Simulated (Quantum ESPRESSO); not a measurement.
## The (110) face of zinc-blende SiC (14-atom slab): surface electronic structure

Wanted: the bands by layer, the work function or ionisation potential, and valence spectra of the (110) face of zinc-blende SiC (14-atom slab).

Program: Quantum ESPRESSO 7.5. Level of theory: DFT, PBEsol, plane waves, ultrasoft GBRV pseudopotentials, scalar-relativistic. Results are calculated unless marked as measured.

## 1. Set-up

The cell holds 14 atoms: 7 C and 7 Si. Cell: a = 3.083 Å, b = 4.360 Å, c = 23.549 Å, α = 90.0°, β = 90.0°, γ = 90.0°. It derives from SiC. How the cell was made: stoichiometric; both faces alike; atomic planes: 7. Regions: L1, 2 atoms (1 Si and 1 C); L2, 2 atoms (1 C and 1 Si); L3, 2 atoms (1 C and 1 Si); mid, 2 atoms (1 Si and 1 C); rest, 6 atoms (3 Si and 3 C). Vacuum lies along c.

## 2. Relaxing the atoms

Levels and vacuum steps follow bond lengths, so the atoms are relaxed first. 6 atoms are held to stand for the bulk.

File relax.in:

```
&control
  calculation = 'relax'
  prefix = 'pes'
  outdir = './tmp'
  pseudo_dir = './pp'
  tprnfor = .true.
  nstep = 45
  forc_conv_thr = 0.00117
/
&system
  ibrav = 0
  nat = 14
  ntyp = 2
  ecutwfc = 40.0
  ecutrho = 200.0
  occupations = 'smearing'
  nbnd = 40
  smearing = 'fd'
  degauss = 0.00147
/
&electrons
  conv_thr = 8.4e-08
  mixing_beta = 0.3
  electron_maxstep = 120
  mixing_mode = 'local-TF'
/
&ions
/
ATOMIC_SPECIES
C 12.0110 c_pbesol_v1.2.uspp.F.UPF
Si 28.0850 si_pbesol_v1.uspp.F.UPF
CELL_PARAMETERS angstrom
 3.082985566 0.000000000 0.000000000
 0.000000000 4.360000000 0.000000000
 0.000000000 0.000000000 23.548956698
ATOMIC_POSITIONS crystal
C 0.500000000 0.250000000 0.702746916
Si 0.000000000 0.000000000 0.685761026
Si 0.500000000 0.500000000 0.630918138
C 0.000000000 0.750000000 0.630918138
Si 0.000000000 0.000000000 0.565459069 0 0 0
C 0.500000000 0.250000000 0.565459069 0 0 0
Si 0.500000000 0.500000000 0.500000000 0 0 0
C 0.000000000 0.750000000 0.500000000 0 0 0
Si 0.000000000 0.000000000 0.434540931 0 0 0
C 0.500000000 0.250000000 0.434540931 0 0 0
Si 0.500000000 0.500000000 0.369081862
C 0.000000000 0.750000000 0.369081862
Si 0.000000000 0.000000000 0.314238974
C 0.500000000 0.250000000 0.297253084
K_POINTS automatic
8 6 1 0 0 0
```

Started as:

```
OMP_NUM_THREADS=1 mpirun -n 4 pw.x -nk 4 -in relax.in > relax.out
```

The program printed:

```text
Program PWSCF v.7.5 starts

     This program is part of the open-source Quantum ESPRESSO suite
     for quantum simulation of materials; please cite
         "P. Giannozzi et al., J. Phys.:Condens. Matter 21 395502 (2009);
         "P. Giannozzi et al., J. Phys.:Condens. Matter 29 465901 (2017);
         "P. Giannozzi et al., J. Chem. Phys. 152 154105 (2020);
          URL
     in publications or presentations arising from this work. More details at

     Parallel version (MPI & OpenMP), running on       4 processor cores
     Number of MPI processes:                 4
     Threads/MPI process:                     1

     MPI processes distributed on     1 nodes
     51727 MiB available memory on the printing compute node when the environment starts

     Current dimensions of program PWSCF are:
     Max number of different atomic species (ntypx) = 10
     Max number of k-points (npk) =  40000
     Max angular momentum in pseudopotentials (lmaxx) =  4
     Message from routine setup:
     using ibrav=0 with symmetry is DISCOURAGED, use correct ibrav instead

     K-points division:     npool     =       4
     Subspace diagonalization in iterative solution of the eigenvalue problem:
     a serial algorithm will be used

     G-vector sticks info
     --------------------
     sticks:   dense  smooth     PW     G-vecs:    dense   smooth      PW
     Sum         767     615    191               102043    73097   12345

     Using Slab Decomposition

     bravais-lattice index     =            0
     lattice parameter (alat)  =       5.8260  a.u.
     unit-cell volume          =    2136.1230 (a.u.)^3
     number of atoms/cell      =           14
     number of atomic types    =            2
     number of electrons       =        56.00
     number of Kohn-Sham states=           40
     kinetic-energy cutoff     =      40.0000  Ry
     charge density cutoff     =     200.0000  Ry
     scf convergence threshold =      8.4E-08
     mixing beta               =       0.3000
     number of iterations used =            8  local-TF  mixing
     energy convergence thresh.=      1.0E-04
     force convergence thresh. =      1.2E-03
     Exchange-correlation= SLA  PW   PSX  PSC
                           (   1   4  10   8   0   0   0)
     nstep                     =           45

     celldm(1)=   5.825998  celldm(2)=   0.000000  celldm(3)=   0.000000
     celldm(4)=   0.000000  celldm(5)=   0.000000  celldm(6)=   0.000000

     crystal axes: (cart. coord. in units of alat)
               a(1) = (   1.000000   0.000000   0.000000 )
               a(2) = (   0.000000   1.414214   0.000000 )
               a(3) = (   0.000000   0.000000   7.638361 )

     reciprocal axes: (cart. coord. in units 2 pi/alat)
               b(1) = (  1.000000  0.000000  0.000000 )
               b(2) = (  0.000000  0.707107  0.000000 )
               b(3) = (  0.000000  0.000000  0.130918 )

     PseudoPot. # 1 for C  read from file:
     ./pp/c_pbesol_v1.2.uspp.F.UPF
     Pseudo is Ultrasoft + core correction, Zval =  4.0
     Generated by new atomic code, or converted to UPF format
     Using radial grid of  721 points,  4 beta functions with:
                l(1) =   0
                l(2) =   0
                l(3) =   1
                l(4) =   1
     Q(r) pseudized with  8 coefficients,  rinner =    1.100   1.100   1.100

     PseudoPot. # 2 for Si read from file:
     ./pp/si_pbesol_v1.uspp.F.UPF
     Pseudo is Ultrasoft + core correction, Zval =  4.0
     Generated by new atomic code, or converted to UPF format
     Using radial grid of  899 points,  6 beta functions with:
                l(1) =   0
                l(2) =   0
                l(3) =   1
                l(4) =   1
                l(5) =   2
                l(6) =   2
     Q(r) pseudized with  8 coefficients,  rinner =    0.900   0.900   0.900
                                                       0.900   0.900

     atomic species   valence    mass     pseudopotential
     C                 4.00    12.01100     C ( 1.00)
     Si                4.00    28.08500     Si( 1.00)

      4 Sym. Ops. (no inversion) found

   Cartesian axes

     site n.     atom                  positions (alat units)
         1        C      tau(   1) = (   0.5000000   0.3535534   5.3678346  )
         2        Si     tau(   2) = (   0.0000000   0.0000000   5.2380903  )
         3        Si     tau(   3) = (   0.5000000   0.7071068   4.8191805  )
         4        C      tau(   4) = (   0.0000000   1.0606602   4.8191805  )
         5        Si     tau(   5) = (   0.0000000   0.0000000   4.3191805  )
         6        C      tau(   6) = (   0.5000000   0.3535534   4.3191805  )
         7        Si     tau(   7) = (   0.5000000   0.7071068   3.8191805  )
         8        C      tau(   8) = (   0.0000000   1.0606602   3.8191805  )
         9        Si     tau(   9) = (   0.0000000   0.0000000   3.3191805  )
        10        C      tau(  10) = (   0.5000000   0.3535534   3.3191805  )
        11        Si     tau(  11) = (   0.5000000   0.7071068   2.8191805  )
        12        C      tau(  12) = (   0.0000000   1.0606602   2.8191805  )
        13        Si     tau(  13) = (   0.0000000   0.0000000   2.4002707  )
        14        C      tau(  14) = (   0.5000000   0.3535534   2.2705264  )

     number of k points=    20  Fermi-Dirac smearing, width (Ry)=  0.0015
                       cart. coord. in units 2pi/alat
        k(    1) = (   0.0000000   0.0000000   0.0000000), wk =   0.0416667
        k(    2) = (   0.0000000   0.1178511   0.0000000), wk =   0.0833333
        k(    3) = (   0.0000000   0.2357023   0.0000000), wk =   0.0833333
        k(    4) = (   0.0000000  -0.3535534   0.0000000), wk =   0.0416667
        k(    5) = (   0.1250000   0.0000000   0.0000000), wk =   0.0833333
        k(    6) = (   0.1250000   0.1178511   0.0000000), wk =   0.1666667
        k(    7) = (   0.1250000   0.2357023   0.0000000), wk =   0.1666667
        k(    8) = (   0.1250000  -0.3535534   0.0000000), wk =   0.0833333
        k(    9) = (   0.2500000   0.0000000   0.0000000), wk =   0.0833333
        k(   10) = (   0.2500000   0.1178511   0.0000000), wk =   0.1666667
        k(   11) = (   0.2500000   0.2357023   0.0000000), wk =   0.1666667
        k(   12) = (   0.2500000  -0.3535534   0.0000000), wk =   0.0833333
        k(   13) = (   0.3750000   0.0000000   0.0000000), wk =   0.0833333
        k(   14) = (   0.3750000   0.1178511   0.0000000), wk =   0.1666667
        k(   15) = (   0.3750000   0.2357023   0.0000000), wk =   0.1666667
[...]
k = 0.3750-0.3536 0.0000 (  9114 PWs)   bands (ev):

[...]
k =-0.5000 0.0000 0.0000 (  9168 PWs)   bands (ev):

[...]
k =-0.5000 0.1179 0.0000 (  9164 PWs)   bands (ev):

[...]
k =-0.5000 0.2357 0.0000 (  9120 PWs)   bands (ev):

[...]
k =-0.5000-0.3536 0.0000 (  9132 PWs)   bands (ev):

[...]
the Fermi energy is     1.5845 ev

!    total energy              =    -147.12646588 Ry
[...]
smearing contrib. (-TS)   =      -0.00010767 Ry
     internal energy E=F+TS    =    -147.12635821 Ry

     The total energy is F=E-TS. E is the sum of the following terms:
     one-electron contribution =   -1774.05481637 Ry
     hartree contribution      =     905.68599754 Ry
     xc contribution           =     -55.92226928 Ry
     ewald contribution        =     777.16472990 Ry

     convergence has been achieved in  11 iterations

[...]
Forces acting on atoms (cartesian axes, Ry/au):

[...]
atom    7 type  2   force =     0.00000000   -0.00649874    0.00000000
     atom    8 type  1   force =     0.00000000   -0.00765727    0.00000000
     atom    9 type  2   force =     0.00000000   -0.00216238    0.00018303
     atom   10 type  1   force =     0.00000000    0.00041441   -0.01084847
     atom   11 type  2   force =     0.00000000    0.00512093    0.00297190
     atom   12 type  1   force =     0.00000000    0.00077476    0.00623998
     atom   13 type  2   force =    -0.00000000    0.00103660    0.00408292
     atom   14 type  1   force =    -0.00000000    0.00189368    0.00368381

     Total force =     0.014798     Total SCF correction =     0.000091
     Energy error            =      3.7E-04 Ry
     Gradient error          =      6.2E-03 Ry/Bohr

     number of scf cycles    =   6
     number of bfgs steps    =   5

     energy             old  =    -147.1260926285 Ry
     energy             new  =    -147.1264658754 Ry

     CASE: energy            _new < energy            _old

     new trust radius        =       0.0131165888 bohr
     new conv_thr            =       0.0000000031 Ry

ATOMIC_POSITIONS (crystal)
C                0.5000000000        0.2365877975        0.6971121299
Si               0.0000000000        0.0409285441        0.6867345951
Si               0.5000000000        0.4925115620        0.6338813223
C               -0.0000000000        0.7375236766        0.6323040312
Si               0.0000000000        0.0000000000        0.5654590690    0   0   0
C                0.5000000000        0.2500000000        0.5654590690    0   0   0
Si               0.5000000000        0.5000000000        0.5000000000    0   0   0
C                0.0000000000        0.7500000000        0.5000000000    0   0   0
Si               0.0000000000        0.0000000000        0.4345409310    0   0   0
C                0.5000000000        0.2500000000        0.4345409310    0   0   0
Si               0.5000000000        0.4925115620        0.3661186777
C                0.0000000000        0.7375236766        0.3676959688
Si              -0.0000000000        0.0409285441        0.3132654049
C                0.5000000000        0.2365877975        0.3028878701

     XML data file
     NEW-OLD atomic charge density approx. for the potential

[...]
per-process dynamical memory:   145.7 Mb

     Self-consistent Calculation

[...]
total energy              =    -147.12679746 Ry
     estimated scf accuracy    <       0.00000312 Ry

     iteration #  5     ecut=    40.00 Ry     beta= 0.30
     Davidson diagonalization with overlap
     ethr =  5.57E-09,  avg # of iterations =  2.0

     negative rho (up, down):  1.077E-03 0.000E+00

     total cpu time spent up to now is      413.8 secs

     total energy              =    -147.12679815 Ry
     estimated scf accuracy    <       0.00000042 Ry

     iteration #  6     ecut=    40.00 Ry     beta= 0.30
     Davidson diagonalization with overlap
     ethr =  7.56E-10,  avg # of iterations =  2.0

     negative rho (up, down):  1.071E-03 0.000E+00

     total cpu time spent up to now is      418.3 secs

     total energy              =    -147.12679821 Ry
     estimated scf accuracy    <       0.00000012 Ry

     iteration #  7     ecut=    40.00 Ry     beta= 0.30
     Davidson diagonalization with overlap
     ethr =  2.05E-10,  avg # of iterations =  2.8

     negative rho (up, down):  1.068E-03 0.000E+00

     total cpu time spent up to now is      423.0 secs

     total energy              =    -147.12679823 Ry
     estimated scf accuracy    <       0.00000008 Ry

     iteration #  8     ecut=    40.00 Ry     beta= 0.30
     Davidson diagonalization with overlap
     ethr =  1.38E-10,  avg # of iterations =  1.6

     negative rho (up, down):  1.060E-03 0.000E+00

     total cpu time spent up to now is      427.0 secs

     total energy              =    -147.12679823 Ry
     estimated scf accuracy    <       0.00000003 Ry

     iteration #  9     ecut=    40.00 Ry     beta= 0.30
     Davidson diagonalization with overlap
     ethr =  5.76E-11,  avg # of iterations =  2.0

     negative rho (up, down):  1.056E-03 0.000E+00

     total cpu time spent up to now is      431.3 secs

     total energy              =    -147.12679824 Ry
     estimated scf accuracy    <          9.8E-09 Ry

     iteration # 10     ecut=    40.00 Ry     beta= 0.30
     Davidson diagonalization with overlap
     ethr =  1.75E-11,  avg # of iterations =  2.0

     negative rho (up, down):  1.043E-03 0.000E+00

     total cpu time spent up to now is      435.8 secs

     total energy              =    -147.12679825 Ry
     estimated scf accuracy    <       0.00000002 Ry

     iteration # 11     ecut=    40.00 Ry     beta= 0.30
     Davidson diagonalization with overlap
     ethr =  1.75E-11,  avg # of iterations =  2.0

     negative rho (up, down):  1.041E-03 0.000E+00

     total cpu time spent up to now is      440.5 secs

     total energy              =    -147.12679825 Ry
     estimated scf accuracy    <          5.9E-09 Ry

     iteration # 12     ecut=    40.00 Ry     beta= 0.30
     Davidson diagonalization with overlap
     ethr =  1.05E-11,  avg # of iterations =  1.1

     negative rho (up, down):  1.040E-03 0.000E+00

     total cpu time spent up to now is      443.9 secs

     End of self-consistent calculation

          k = 0.0000 0.0000 0.0000 (  9107 PWs)   bands (ev):

[...]
k = 0.0000 0.1179 0.0000 (  9077 PWs)   bands (ev):

[...]
k = 0.0000 0.2357 0.0000 (  9102 PWs)   bands (ev):

[...]
k = 0.0000-0.3536 0.0000 (  9092 PWs)   bands (ev):

[...]
k = 0.1250 0.0000 0.0000 (  9095 PWs)   bands (ev):

[...]
k = 0.1250 0.1179 0.0000 (  9094 PWs)   bands (ev):

[...]
k = 0.1250 0.2357 0.0000 (  9107 PWs)   bands (ev):

[...]
k = 0.1250-0.3536 0.0000 (  9118 PWs)   bands (ev):

[...]
k = 0.2500 0.0000 0.0000 (  9118 PWs)   bands (ev):

[...]
-2.8799  -2.3281  -2.1264  -2.0652  -1.7802  -1.7597  -1.2672  -1.1522
    -0.7195  -0.2070   0.6163   0.8596   3.6751   3.9388   4.5893   5.0394
     5.1837   5.4333   6.2567   6.8045   7.1261   7.3430   7.4873   7.5631

          k = 0.2500 0.1179 0.0000 (  9130 PWs)   bands (ev):

   -13.2282 -12.6997 -11.7116 -10.3085  -9.7491  -9.4858  -9.4565  -6.1360
    -5.9587  -5.8835  -5.0508  -4.1219  -4.1115  -3.8040  -3.3674  -3.0324
    -2.6581  -2.6133  -2.2370  -2.1454  -1.9872  -1.4023  -1.2657  -1.0813
    -0.3405  -0.2207   0.8346   1.0336   3.5402   3.8551   4.8486   5.0324
     5.3437   5.7085   6.4518   7.0707   7.2638   7.6149   7.8054   8.0145

          k = 0.2500 0.2357 0.0000 (  9117 PWs)   bands (ev)
```

Elapsed: 11 min, on 4 MPI ranks of Arm Neoverse V1, shared host; 44 min of CPU time.

The steps of the relaxation:

```csv
step,energy less that of the first step (eV),largest force (eV/Å)
1,0.0000,7.0144
2,-1.5506,1.4687
3,-1.7340,1.0937
4,-1.8335,0.5157
5,-1.8675,0.2881
6,-1.8726,0.2791
7,-1.8771,0.2813
8,-1.8821,0.2673
9,-1.8861,0.2247
10,-1.8877,0.2581
11,-1.8883,0.2562
```

The atoms that moved most (Å):

```csv
atom,dx,dy,dz,length
Si2,0.000,0.194,-0.002,0.194
Si13,0.000,0.194,0.002,0.194
C1,0.000,-0.046,-0.160,0.167
C14,0.000,-0.046,0.160,0.167
Si3,0.000,-0.021,0.049,0.053
Si11,0.000,-0.021,-0.049,0.053
C4,0.000,-0.045,0.011,0.046
C12,0.000,-0.045,-0.011,0.046
```

Numbers from this step:

* free energy: -2001.7733 eV
* Fermi energy: 1.586 eV

The relaxation ends 135 meV an atom lower, with a reported largest force of 0.26 eV/Å.

(Part 1 of 5 ends here.)

[Logs are printed without paths, hosts, clocks, repeated set-up lines and the standing remarks that a program may print on its own settings, such as how far it seeks lower states.]

[Hosts, paths, dates, database ids (printed as entryN), source tags and the programs' standing remarks are cut or masked in the printed files.]

[Maps of the electrostatic potential energy from the unnamed code leave out the sawtooth potential of an applied field or a dipole correction, so their vacuum need not be flat; work functions include it.]
